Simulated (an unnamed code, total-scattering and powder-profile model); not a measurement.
# A powder scan of ScCd2Si2

Simulated profile: kinematic lines, pseudo-Voigt shape with a Gaussian part from the instrument and a Lorentzian part 0.9λ/(D cos θ) + 4ε tan θ from the sample; no absorption or asymmetry.

Set-up: Cu Kα1 X-rays, λ = 1.5406 Å; 10° to 90° in steps of 0.013°; instrument width H² = U tan²θ + V tan θ + W with U = 0.0193, V = -0.00441, W = 0.00578 deg²; strongest peak 30000 counts, Poisson noise, background 5 % of it at low angle. The phase is pure ScCd2Si2. A made-up structure: cell and coordinates come from a PBE relaxation of a made-up starting structure. Peaks picked from the smoothed scan:

| 2θ (°) | height | FWHM (°) |
| --- | --- | --- |
| 14.525 | 69.5 | 0.181 |
| 29.291 | 25.4 | 0.197 |
| 31.088 | 17.8 | 0.196 |
| 34.472 | 100.0 | 0.208 |
| 43.236 | 33.6 | 0.212 |
| 44.546 | 33.7 | 0.228 |
| 47.092 | 11.1 | 0.227 |
| 54.206 | 12.8 | 0.249 |
| 55.334 | 12.4 | 0.229 |
| 57.547 | 1.1 | 0.269 |
| 60.756 | 2.9 | 0.270 |
| 63.817 | 2.7 | 0.218 |
| 64.826 | 13.3 | 0.273 |
| 66.818 | 2.9 | 0.273 |
| 69.803 | 3.2 | 0.291 |
| 72.678 | 4.2 | 0.283 |
| 73.595 | 1.6 | 0.283 |
| 75.522 | 11.8 | 0.306 |
| 78.383 | 4.5 | 0.308 |
| 81.145 | 5.7 | 0.328 |
| 82.081 | 3.0 | 0.273 |
| 86.693 | 4.0 | 0.365 |

Picked widths are read at half the prominence, so those of peaks with close neighbours or at the end of the range are artefacts.

**Task.** Index the well-separated peaks and refine the cell.

On tetragonal axes (1/d² = (h² + k²)/a² + l²/c²) the peaks free of neighbours at other d are 14.525° = 002, 29.291° = 004, 34.472° = 112, 47.092° = 202, 54.206° = 204, 60.756° = 008, 63.817° = 215, 66.818° = 222, 69.803° = 118, 72.678° = 224, 82.081° = 226, 86.693° = 1 1 10. Least squares on the picked positions gives a = 4.0652 Å, c = 12.1882 Å, r.m.s. 0.0065° in 2θ. The other picked peaks are weak, overlap or lie at the end of the range, and are left out of the fit.

The simulation used a = 4.0653 Å, c = 12.1867 Å in I4/mmm, with crystallites of 60 nm and microstrain 0.0005; 31 lines above 0.2 % of the strongest lie in the range and 22 maxima were picked. The fitted edges miss the true ones by up to 0.0014 Å.

All indices obey h+k+l=2n, so the lattice is body-centred (I). The space group sets no further condition on zones or rows. Absences alone leave I4, I-4, I4/m, I422, I4mm, I-4m2, I-42m and I4/mmm; intensities must choose among them.

Run time: 25 s on 4 threads of Arm Neoverse V2, shared host (unnamed code, cell relaxation, PBE, ScCd2Si2, 5 atoms, k-mesh 9×9×9, cutoff 420 eV).

[A formula made up here can match a known compound.]
